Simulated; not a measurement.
# KLiF2 (invented, alpha-NaFeO2 type): band edges against volume, part 2 of 5

How does the volume move the gap of KLiF2 (invented, alpha-NaFeO2 type)? The cell was relaxed beforehand at this level; its volume lies 13.8 % under that of the starting entry.

DFT LDA, scalar-relativistic, plane waves, PAW.

So far, gap on the ground-state mesh (eV): step 2 (tighter thresholds) 6.79; step 3 (effective masses) 6.79.

### Step 4. Another volume, V/V0 1.06

The geometry is relaxed under the constraints or the target pressure that the input names.

The next volume of the series.

The cell differs from the one that the last finished run ended in (a 5.792 → 5.906 Å, b 5.792 → 5.906 Å, c 5.792 → 5.906 Å).

input.yaml

```yaml
crystal:
  lattice:
    - [1.6133581595, 0.9314727677, 5.6041084094]
    - [-1.6133581595, 0.9314727677, 5.6041084094]
    - [0.0, -1.8629455354, 5.6041084094]
  atoms:
    - { symbol: Li, position: [1.0, 0.0, 0.0] }
    - { symbol: K, position: [0.5, 0.5, 0.5] }
    - { symbol: F, position: [0.2693214086, 0.2693214086, 0.2693214086] }
    - { symbol: F, position: [0.7306785914, 0.7306785914, 0.7306785914] }
kpoints:
  mp_grid: { grid: [9, 9, 9] }
hamiltonian:
  xc: lda
scf:
  occupations: { method: gaussian, width: 0.02 }
output:
  forces: true
  stress: true
  eigenvalues: true
  write_density: true
  write_potential: true
  elf: true
  volumetric_format: npy
relax:
  adjacent_minimum: "off"
  f_tol: 0.001
  max_steps: 60
  cell: { stress_tol: 0.02, fix: [volume] }
```

On the command line:

```bash
> dft run input.yaml --threads 4 --pin off --max-ram 8192MiB --backend cpu --events-out ev --progress --plain --runs-dir out
```

Numbers of over 12 decimals in the logs are rounded to 6 here.

Output:

```text
[...]
Crystal: 4 atoms, lattice volume = 50.531 Å³
Basis set: ecut = 420 eV, 1015 PW (Γ), FFT grids on a1−a2, a2, −a2+a3
Bands: 17, of which v1, the nominal top of the filled ones, is band 13 counted from 1 (12 counted from 0)
Symmetry: 12 space group operations
[...]
k-points: 85 of 729
[...]
SCF iter   1: F=—  HF=-3290.912924 eV  |F-HF|=—  |Δ(HF+E_count)|=         —  Δρ=1.82e-2  dr2=1.22e-1  ethr=1.77e-3  ⟨swp⟩=6.6  Hψ=8038  notcnv=0
[...]
SCF iter   6: F=-3290.872690 eV  HF=-3290.872690 eV  |F-HF|=2.78e-9  |Δ(HF+E_count)|=   1.90e-7  Δρ=7.27e-6  dr2=1.25e-8  ethr=3.85e-10  ⟨swp⟩=8.0  Hψ=9277  notcnv=0
SCF 1 converged in 6 iterations: F = -3290.872690 eV  dr2 = 1.25e-8
[...]
relax step   1: F+E_penalty+E_count = -3290.87269046 eV  Δ(F+E_penalty+E_count) = +0.000e0 eV  max|allowed force component| = 1.278e-1 eV/Å  Δτ_max = 0.0000 Å  P = -3.069 GPa  Ω = 50.531 Å³  fix = [volume]  reactions: volume -3.069 GPa  (6 SCF iters, dr2 threshold 1.00e-7 eV, accepted)
[...]
SCF iter   4: F=-3290.875888 eV  HF=-3290.875888 eV  |F-HF|=3.08e-7  |Δ(HF+E_count)|=   2.33e-7  Δρ=3.96e-5  dr2=3.67e-7  ethr=1.54e-9  ⟨swp⟩=9.0  Hψ=9714  notcnv=0
SCF 2 converged in 4 iterations: F = -3290.875888 eV  dr2 = 3.67e-7
relax step   2: F+E_penalty+E_count = -3290.87588790 eV  Δ(F+E_penalty+E_count) = -3.197e-3 eV  max|allowed force component| = 1.062e-2 eV/Å  Δτ_max = 0.0150 Å  P = -2.762 GPa  Ω = 50.531 Å³  energy of the carried Pulay correction = -3.500e-17 eV  fix = [volume]  reactions: volume -2.762 GPa  (4 SCF iters, dr2 threshold 4.00e-7 eV, accepted)
[...]
SCF iter   5: F=-3290.875907 eV  HF=-3290.875907 eV  |F-HF|=1.73e-10  |Δ(HF+E_count)|=   3.55e-9  Δρ=3.31e-6  dr2=7.36e-10  ethr=2.71e-11  ⟨swp⟩=6.7  Hψ=6796  notcnv=0
SCF 3 converged in 5 iterations: F = -3290.875907 eV  dr2 = 7.36e-10
relax step   3: F+E_penalty+E_count = -3290.87590750 eV  Δ(F+E_penalty+E_count) = -1.960e-5 eV  max|allowed force component| = 2.683e-4 eV/Å  Δτ_max = 0.0014 Å  P = -2.739 GPa  Ω = 50.531 Å³  fix = [volume]  reactions: volume -2.739 GPa  (5 SCF iters, dr2 threshold 7.05e-9 eV, accepted)
[...]
relax step   4: F+E_penalty+E_count = -3290.87600069 eV  Δ(F+E_penalty+E_count) = -9.319e-5 eV  max|allowed force component| = 2.671e-4 eV/Å  Δτ_max = 0.0000 Å  P = -2.736 GPa  Ω = 50.531 Å³  fix = [volume]  reactions: volume -2.736 GPa  stress off target by 6.84e-2 GPa on what of the cell is left free  SCF on the basis re-selected at this cell (its energy is not comparable with the rows above)  (6 SCF iters)
[...]
relax step   5: F+E_penalty+E_count = -3290.87601605 eV  Δ(F+E_penalty+E_count) = -1.536e-5 eV  max|allowed force component| = 2.507e-4 eV/Å  Δτ_max = 0.0002 Å  P = -2.723 GPa  Ω = 50.531 Å³  energy of the carried Pulay correction = +1.886e-7 eV  fix = [volume]  reactions: volume -2.723 GPa  (4 SCF iters, dr2 threshold 1.17e-8 eV, accepted)
[...]
SCF iter   5: F=-3290.876025 eV  HF=-3290.876025 eV  |F-HF|=0.00e0  |Δ(HF+E_count)|=  7.73e-12  Δρ=1.09e-7  dr2=2.04e-12  ethr=1.00e-12  ⟨swp⟩=5.0  Hψ=5470  notcnv=0
SCF 6 converged in 5 iterations: F = -3290.876025 eV  dr2 = 2.04e-12
relax step   6: F+E_penalty+E_count = -3290.87602453 eV  Δ(F+E_penalty+E_count) = -8.484e-6 eV  max|allowed force component| = 2.485e-4 eV/Å  Δτ_max = 0.0000 Å  P = -2.723 GPa  Ω = 50.531 Å³  fix = [volume]  reactions: volume -2.723 GPa  stress off target by 4.59e-3 GPa on what of the cell is left free  SCF on the basis re-selected at this cell (its energy is not comparable with the rows above)  (5 SCF iters)
[...]
SCF converged after 5 iterations
Free energy (F): -3290.876025 eV
[...]
Internal energy: -3290.876025 eV  (E = F + TS)
E sigma→0 (E₀):  -3290.876025 eV
Fermi energy:    5.009232 eV
[...]
--- Forces (eV/Å), atoms counted from 1 ---
  atom   1  Li     0.00000000     0.00000000     0.00000000
  atom   2  K      0.00000000     0.00000000     0.00000000
  atom   3  F      0.00000000     0.00000000    -0.00024847
  atom   4  F      0.00000000    -0.00000000     0.00024847
  max |Σ_I F_I| component: 5.42e-20 eV/Å
--- Stress (GPa, compression-positive) ---
       -2.720914       0.000000      -0.000000
        0.000000      -2.720914      -0.000000
       -0.000000      -0.000000      -2.727793
  P = ⅓ Tr σ = -2.7232 GPa (-27.232 kbar)
--- Band table (eV; the first three rows and the last of 85) ---
  k-point 0: bands = [... 9 lower, 1.2411, 1.5646, 1.5646, 1.7407, 8.2777, 10.8208, 11.6516, 12.9675]
  k-point 1: bands = [... 9 lower, 1.1851, 1.4034, 1.5646, 1.6752, 8.6871, 11.0269, 11.4966, 12.9924]
  k-point 2: bands = [... 9 lower, 1.0467, 1.0507, 1.5477, 1.5602, 9.6617, 10.8115, 11.8839, 13.1875]
  k-point 84: bands = [... 9 lower, 1.3179, 1.4055, 1.4305, 1.4641, 9.3283, 10.9350, 11.1673, 12.5784]
--- Relaxed structure (4 steps of the walk, 4 accepted, 2 SCFs on fresh bases) ---
[...]
cell:  # Å, volume = 50.5311 Å³
    - [1.620052, 0.935337, 5.557893]
    - [-1.620052, 0.935337, 5.557893]
    - [0, -1.870675, 5.557893]
  atoms:
    - { symbol: Li, position: [1.000000, 0.0, 0.0] }
    - { symbol: K, position: [0.500000, 0.500000, 0.500000] }
    - { symbol: F, position: [0.268356, 0.268356, 0.268356] }
    - { symbol: F, position: [0.731644, 0.731644, 0.731644] }
```

Wall time 4.7 s (4 threads of Intel Xeon Platinum 8488C (Sapphire Rapids), shared host); peak memory 0.46 GiB.

Step by step:

| step | energy less that of the first step (eV) | largest force component (eV/Å) | pressure (GPa) | volume (Å³) |
| --- | --- | --- | --- | --- |
| 1 | 0.0000 | 0.1278 | -3.07 | 50.53 |
| 2 | -0.0032 | 0.0106 | -2.76 | 50.53 |
| 3 | -0.0032 | 0.0003 | -2.74 | 50.53 |
| 4* | -0.0033 | 0.0003 | -2.74 | 50.53 |
| 5 | -0.0033 | 0.0003 | -2.72 | 50.53 |
| 6* | -0.0033 | 0.0002 | -2.72 | 50.53 |

Relaxation steps marked * repeat the geometry before them on a plane-wave basis chosen anew for their cell, so energy and pressure can jump there.

The run keeps the 12 symmetry operations that it works with, so distortions that break them were not tested.

| conventional cell, symmetrised | before | after | change |
| --- | --- | --- | --- |
| a (Å) | 3.227 | 3.240 | +0.4 % |
| b (Å) | 3.227 | 3.240 | +0.4 % |
| c (Å) | 16.812 | 16.674 | -0.8 % |
| volume (Å³/atom) | 12.63 | 12.63 | -0.0 % |

The atoms that moved most (Å, as changes of fractional coordinates times the final cell):

| atom | dx | dy | dz | length |
| --- | --- | --- | --- | --- |
| F3 | 0.000 | 0.000 | -0.016 | 0.016 |
| F4 | 0.000 | 0.000 | 0.016 | 0.016 |

Final coordinates:

```xyz
4
Lattice="1.6201 0.9353 5.5579 -1.6201 0.9353 5.5579 0.0000 -1.8707 5.5579" Properties=species:S:1:pos:R:3 pbc="T T T"
Li    1.6201    0.9353    5.5579
K     0.0000    0.0000    8.3368
F     0.0000    0.0000    4.4745
F     0.0000    0.0000   12.1992
```

Numbers from this step:

```yaml
free_energy: -3290.8760 eV
pressure: -2.723 GPa
energy_per_atom: -822.7190 eV
volume_per_atom: 12.63 Å³/atom
gap_on_the_ground_state_mesh: 6.537 eV
direct_gap_on_the_ground_state_mesh: 6.537 eV
```

ELF in the ac plane of the conventional cell at fractional y = 0.333, with atoms of Li and K and F within 0.2 Å of it. It is the smooth field of the valence electrons, not physical close to the nuclei.

Values, 24 rows by 14 columns, each cell a mean:
```
0.18 0.24 0.27 0.26 0.22 0.13 0.07 0.05 0.06 0.07 0.06 0.05 0.05 0.09
0.40 0.53 0.59 0.56 0.46 0.28 0.13 0.05 0.03 0.03 0.03 0.03 0.07 0.19
0.12 0.19 0.25 0.22 0.16 0.15 0.25 0.42 0.53 0.59 0.57 0.47 0.30 0.16
0.32 0.09 0.03 0.05 0.23 0.56 0.77 0.84 0.80 0.74 0.77 0.84 0.82 0.68
0.26 0.09 0.04 0.05 0.16 0.46 0.70 0.82 0.82 0.79 0.80 0.82 0.75 0.57
0.19 0.29 0.36 0.33 0.21 0.12 0.13 0.25 0.36 0.41 0.39 0.30 0.18 0.13
0.41 0.53 0.58 0.56 0.46 0.27 0.12 0.03 0.02 0.01 0.02 0.03 0.10 0.22
0.12 0.15 0.17 0.16 0.12 0.08 0.06 0.10 0.14 0.16 0.15 0.11 0.07 0.07
0.14 0.04 0.02 0.03 0.10 0.27 0.46 0.63 0.69 0.71 0.70 0.66 0.54 0.36
0.31 0.10 0.03 0.05 0.21 0.52 0.72 0.79 0.72 0.63 0.67 0.77 0.76 0.61
0.13 0.13 0.15 0.13 0.10 0.16 0.32 0.54 0.64 0.68 0.66 0.57 0.40 0.24
0.44 0.58 0.65 0.62 0.49 0.27 0.11 0.06 0.09 0.11 0.10 0.08 0.11 0.22
0.32 0.40 0.43 0.42 0.35 0.22 0.10 0.03 0.01 0.01 0.01 0.03 0.09 0.19
0.16 0.20 0.22 0.21 0.18 0.13 0.08 0.04 0.02 0.01 0.01 0.03 0.06 0.10
0.39 0.48 0.52 0.50 0.43 0.30 0.16 0.06 0.05 0.06 0.05 0.04 0.09 0.22
0.11 0.15 0.17 0.16 0.13 0.08 0.06 0.35 0.69 0.83 0.77 0.48 0.11 0.05
0.19 0.25 0.27 0.26 0.21 0.11 0.06 0.22 0.49 0.62 0.57 0.33 0.10 0.10
0.39 0.47 0.50 0.49 0.42 0.29 0.15 0.04 0.02 0.02 0.02 0.05 0.13 0.25
0.12 0.15 0.16 0.16 0.13 0.09 0.06 0.03 0.01 0.01 0.01 0.02 0.05 0.08
0.42 0.52 0.57 0.55 0.46 0.31 0.16 0.05 0.02 0.01 0.01 0.02 0.08 0.22
0.33 0.48 0.55 0.52 0.40 0.23 0.13 0.13 0.18 0.23 0.21 0.14 0.09 0.14
0.13 0.07 0.07 0.08 0.12 0.26 0.46 0.65 0.71 0.72 0.73 0.69 0.54 0.33
0.31 0.10 0.03 0.06 0.23 0.52 0.72 0.79 0.73 0.64 0.69 0.77 0.76 0.63
0.09 0.03 0.02 0.02 0.06 0.17 0.33 0.50 0.59 0.62 0.61 0.54 0.40 0.24
```
Columns run along a (3.2 Å), rows up along c (16.7 Å), edges of the conventional cell, whose origin can differ from the input's. Atoms in or near the plane, at fractional coordinates: Li at (0.67, 0.33), K at (0.67, 0.83), F at (0.67, 0.60), F at (0.67, 0.06).

Valence density in the ac plane of the conventional cell at fractional y = 0.333, with atoms of Li and K and F within 0.2 Å of it. It is the smooth field of the valence electrons, not physical close to the nuclei.

Ten steps, logarithmic in the rise over the least value, from '_' (0 e/Å³) to '@' (10 e/Å³), each cell a mean:
```
..........__________________
::::::::::....____________..
............::--======--::..
::..____..--++**########++==
....____..--==**######**++--
....::........::::--::::....
::::::::::..______________..
..........________..________
..________..::==******++--::
..______..::==##@@@@@@%%++--
............::==++**++==--::
::------::::..__________....
::------::....____________..
..::::::....______________..
..::::::::....____________..
__........__..==##%%##++..__
............__--++##**==..__
::::::::::..______________..
....::::....________________
::------::::..____________..
::::----::..................
....____..::--++**####++==::
..______..::==##@@@@@@%%++--
__________..::--==++==--::..
```
Columns run along a (3.2 Å), rows up along c (16.7 Å), edges of the conventional cell, whose origin can differ from the input's. Atoms in or near the plane, at fractional coordinates: Li at (0.67, 0.33), K at (0.67, 0.83), F at (0.67, 0.60), F at (0.67, 0.06).

Electrostatic potential energy in the ac plane of the conventional cell at fractional y = 0.333, with atoms of Li and K and F within 0.2 Å of it. With pseudopotentials it is smooth inside the atoms' cores, unlike the true potential.

Values in eV, 24 rows by 14 columns, each cell a mean:
```
  8   7   7   7   7   8   9  10  10  10  10  10   9   9
  9   8   8   9   9   9   9   9   8   8   8   9   9   9
  7   8   8   8   7   6   4   0  -4  -6  -5  -2   3   5
  3   5   6   6   4  -2 -13 -29 -33 -34 -34 -31 -19  -6
  4   6   6   6   5   0  -9 -23 -29 -31 -30 -26 -14  -3
  8   8   8   8   8   7   6   4   2   1   1   3   5   7
  9   8   8   8   9   9   9   9   9   9   9   9   9   9
  8   7   6   7   7   8   9  10  10  10  10  10   9   9
  8   7   7   7   8   8   8   2  -6 -10  -8  -1   7   9
  9   8   8   8   9   9   3 -22 -33 -35 -35 -28  -5   8
  7   6   6   6   6   7   8   4  -2  -5  -4   2   7   7
  1  -1  -2  -2   1   3   5   6   7   7   7   6   5   4
  3   1   0   1   2   4   5   6   6   6   6   6   5   4
  8   7   7   7   8   8   8   8   8   8   8   8   8   8
  9   9   9   9   9   8   8   6   4   3   4   5   7   8
  8   9  10   9   9   7   3  -9 -18 -24 -21 -12  -1   5
  8   9  10   9   9   7   4  -5 -12 -17 -15  -8   1   6
  9   9   9   9   9   9   8   7   6   6   6   7   8   8
  7   6   6   6   7   7   7   7   7   7   7   7   7   7
  2  -1  -2  -2   1   3   5   6   6   6   6   6   5   4
  3   1   0   0   2   4   6   7   7   8   7   7   6   5
  8   7   7   7   7   8   7  -2 -11 -16 -14  -6   5   8
  8   8   8   8   9   9   4 -21 -33 -35 -34 -27  -4   8
  7   7   6   6   7   8   9   7   3   1   2   6   9   8
```
Columns run along a (3.2 Å; values clipped at the 3rd and 97th percentile), rows up along c (16.7 Å), edges of the conventional cell, whose origin can differ from the input's. Atoms in or near the plane, at fractional coordinates: Li at (0.67, 0.33), K at (0.67, 0.83), F at (0.67, 0.60), F at (0.67, 0.06).

The relaxation ends with a largest force component of 2.5e-4 eV/Å.

### Step 5. Bands over the whole zone, V/V0 1.06

Transport needs the bands over the whole zone. They are solved at fixed density on 18×18×18 points, with empty bands.

input.yaml

```yaml
crystal:
  lattice:
    - [1.6200520458, 0.9353374847, 5.5578929016]
    - [-1.6200520458, 0.9353374847, 5.5578929016]
    - [0.0, -1.8706749695, 5.5578929016]
  atoms:
    - { symbol: Li, position: [1.0, 0.0, 0.0] }
    - { symbol: K, position: [0.5, 0.5, 0.5] }
    - { symbol: F, position: [0.2683561589, 0.2683561589, 0.2683561589] }
    - { symbol: F, position: [0.7316438411, 0.7316438411, 0.7316438411] }
kpoints:
  mp_grid: { grid: [9, 9, 9] }
  band_path:
    path:
      - [[0.0, 0.0, 0.0], [0.5, 0.5, 0.5], [0.81445233, 0.18554767, 0.5]]
      - [[0.5, -0.18554767, 0.18554767], [0.5, 0.0, 0.0], [0.0, 0.0, 0.0], [0.34277384, -0.34277384, 0.0]]
      - [[0.65722616, 0.0, 0.34277384], [0.5, 0.0, 0.5], [0.0, 0.0, 0.0]]
    npoints: 8
hamiltonian:
  xc: lda
scf:
  occupations: { method: gaussian, width: 0.01 }
  n_extra_bands: 10
output:
  eigenvalues: true
  boltztrap: { nscf_kmesh: [18, 18, 18] }
checkpoint:
  read: start.run
  write: ck
  compress: false
  write_wavefunctions: false
  write_every: 100000
```

Output:

```text
Warning: checkpoint.read: basis.fft_grid_basis: the saved state records [[1, -1, 0], [0, 1, 0], [0, -1, 1]]; without it this run's FFT boxes would lie on [[1, 0, -1], [0, 1, -1], [0, 0, 1]]; this run lays them on the saved basis, on which the saved density and orbitals are stored
[...]
Crystal: 4 atoms, lattice volume = 50.531 Å³
Basis set: ecut = 420 eV, 1015 PW (Γ), FFT grids on a1−a2, a2, −a2+a3
Bands: 23, of which v1, the nominal top of the filled ones, is band 13 counted from 1 (12 counted from 0)
Symmetry: 12 space group operations
[...]
k-points: 85 of 729
[...]
SCF iter   3: F=-3290.876025 eV  HF=-3290.876025 eV  |F-HF|=1.23e-11  |Δ(HF+E_count)|=  3.68e-11  Δρ=2.82e-7  dr2=1.45e-11  ethr=1.00e-12  ⟨swp⟩=1.0  Hψ=4250  notcnv=0
SCF 1 converged in 3 iterations: F = -3290.876025 eV  dr2 = 1.45e-11
[...]
SCF converged after 3 iterations
Free energy (F): -3290.876025 eV
[...]
Internal energy: -3290.876025 eV  (E = F + TS)
E sigma→0 (E₀):  -3290.876025 eV
Fermi energy:    5.009230 eV
[...]
--- Band table (eV; the first three rows and the last of 85) ---
  k-point 0: bands = [... 9 lower, 1.2410, 1.5646, 1.5646, 1.7407, 8.2777, 10.8208, 11.6516, 12.9675, ... 6 higher]
  k-point 1: bands = [... 9 lower, 1.1851, 1.4034, 1.5646, 1.6752, 8.6871, 11.0269, 11.4966, 12.9924, ... 6 higher]
  k-point 2: bands = [... 9 lower, 1.0467, 1.0507, 1.5477, 1.5602, 9.6617, 10.8115, 11.8839, 13.1875, ... 6 higher]
  k-point 84: bands = [... 9 lower, 1.3179, 1.4055, 1.4305, 1.4641, 9.3283, 10.9350, 11.1673, 12.5784, ... 6 higher]
```

It took 3.9 s on 4 threads; peak memory 0.59 GiB.

The electronic bands at the labelled points (eV, zero at the Fermi level of the run; v1 is the highest filled band, c1 the lowest empty one):

| point | v4 | v3 | v2 | v1 | c1 | c2 | c3 | c4 |
| --- | --- | --- | --- | --- | --- | --- | --- | --- |
| Γ | -3.77 | -3.44 | -3.44 | -3.27 | 3.27 | 5.81 | 6.64 | 7.96 |
| halfway | -3.72 | -3.52 | -3.49 | -3.49 | 3.60 | 5.75 | 6.36 | 7.98 |
| T | -3.63 | -3.63 | -3.59 | -3.59 | 4.00 | 5.84 | 5.85 | 8.00 |
| halfway | -4.04 | -3.75 | -3.49 | -3.40 | 5.52 | 5.98 | 6.91 | 7.35 |
| H2 | -4.53 | -4.26 | -3.55 | -3.49 | 6.31 | 6.58 | 8.41 | 8.42 |
| jump to H0 | -4.53 | -4.26 | -3.55 | -3.49 | 6.31 | 6.58 | 8.41 | 8.42 |
| halfway | -4.28 | -3.97 | -3.77 | -3.46 | 5.32 | 7.42 | 7.61 | 8.72 |
| L | -4.21 | -4.12 | -3.47 | -3.40 | 4.53 | 6.78 | 8.56 | 8.59 |
| halfway | -4.01 | -4.00 | -3.49 | -3.45 | 4.87 | 5.72 | 7.10 | 8.23 |
| Γ | -3.77 | -3.44 | -3.44 | -3.27 | 3.27 | 5.81 | 6.64 | 7.96 |
| halfway | -4.19 | -3.83 | -3.68 | -3.59 | 5.50 | 5.77 | 6.96 | 8.33 |
| S0 | -4.58 | -4.22 | -3.62 | -3.47 | 6.40 | 6.52 | 8.28 | 8.66 |
| jump to S2 | -4.58 | -4.22 | -3.62 | -3.47 | 6.40 | 6.52 | 8.28 | 8.66 |
| halfway | -4.34 | -4.08 | -3.67 | -3.44 | 5.14 | 7.35 | 8.13 | 8.80 |
| F | -4.00 | -3.87 | -3.69 | -3.67 | 4.53 | 7.47 | 7.95 | 8.97 |
| halfway | -3.94 | -3.85 | -3.57 | -3.50 | 4.91 | 5.87 | 6.93 | 8.21 |
| Γ | -3.77 | -3.44 | -3.44 | -3.27 | 3.27 | 5.81 | 6.64 | 7.96 |

The electronic bands as a text plot (rows in eV, shown from -5.2 to 7.0 only; labels by their first letter):

```
    6.7 |+       ++   ++++  ++++   + ++++  ++  +++++     + +++ ++
    6.2 | +++   ++ +++ +++      +   +    +++ ++ +++       +  ++
    5.7 |++++++++ +++++          +++ ++++   ++++   +       ++  ++
    5.2 |                 ++                        +     +
    4.7 |       ++          +++++++        +         +++++ ++
    4.2 |    +++                   +     ++                  +
    3.7 | +++                       +   +                     +
    3.2 |+                           +++                       ++
    2.7 |
    2.2 |
    1.7 |
    1.2 |
    0.7 |
    0.1 |
   -0.4 |
   -0.9 |
   -1.4 |
   -1.9 |
   -2.4 |
   -2.9 |
   -3.4 |**********************************************  ********
   -3.9 |*************   ************************   *************
   -4.4 |   ***********************        ***********   *****
   -4.9 |***     ************************** ***************   ***
         Γ   T        H|H    L         Γ         S|S   F        Γ
```

On this path the gap is direct, 6.54 eV, with the valence top at Γ and the conduction bottom at Γ.

### Step 6. Curvature at the band edges, V/V0 1.06

input.yaml, the sections that differ from step 5:

```yaml
kpoints:
  mp_grid: { grid: [9, 9, 9] }
output:
  eigenvalues: true
  eigenstates:
    kpoints:
      - [0.0, 0.0, 0.0]
      - [0.002062714, -0.002062714, 0.0]
      - [0.001190909, 0.001190909, -0.002381817]
      - [0.007076529, 0.007076529, 0.007076529]
      - [0.002300659, -0.00061646, -0.001684199]
      - [0.00061646, -0.002300659, 0.001684199]
      - [0.006462421, 0.003545302, 0.005003862]
      - [-0.003545302, -0.006462421, -0.005003862]
      [... 151 more points cut here ...]
# crystal, hamiltonian, scf, checkpoint: as in step 5
```

Output:

```text
[...]
Crystal: 4 atoms, lattice volume = 50.531 Å³
Basis set: ecut = 420 eV, 1015 PW (Γ), FFT grids on a1−a2, a2, −a2+a3
Bands: 23, of which v1, the nominal top of the filled ones, is band 13 counted from 1 (12 counted from 0)
Symmetry: 12 space group operations
[...]
k-points: 85 of 729
[...]
--- Band table (eV; the first three rows and the last of 85) ---
  k-point 0: bands = [... 9 lower, 1.2410, 1.5646, 1.5646, 1.7407, 8.2777, 10.8208, 11.6516, 12.9675, ... 6 higher]
  k-point 1: bands = [... 9 lower, 1.1851, 1.4034, 1.5646, 1.6752, 8.6871, 11.0269, 11.4966, 12.9924, ... 6 higher]
  k-point 2: bands = [... 9 lower, 1.0467, 1.0507, 1.5477, 1.5602, 9.6617, 10.8115, 11.8839, 13.1875, ... 6 higher]
  k-point 84: bands = [... 9 lower, 1.3179, 1.4055, 1.4305, 1.4641, 9.3283, 10.9350, 11.1673, 12.5784, ... 6 higher]
[key lines of the parts left out:]
SCF converged after 3 iterations
Free energy (F): -3290.876025 eV
Fermi energy:    5.009230 eV
```

Run time: 1.7 s. Hardware: 4 threads; peak memory 0.43 GiB; 6.1 s of CPU time.

At V/V0 = 1.06 the gap is 6.54 eV, from Γ to Γ, against 6.79 eV (Γ to Γ) at 1.

(Continued in part 3 of 5.)

[Launcher and loader lines and one remark on files are left out of these logs.]

[Logs are printed without paths, hosts, clocks, repeated set-up lines and the standing remarks that a program may print on its own settings, such as how far it seeks lower states.]

[Hosts, paths, dates, database ids (printed as entryN), source tags and the programs' standing remarks are cut or masked in the printed files.]
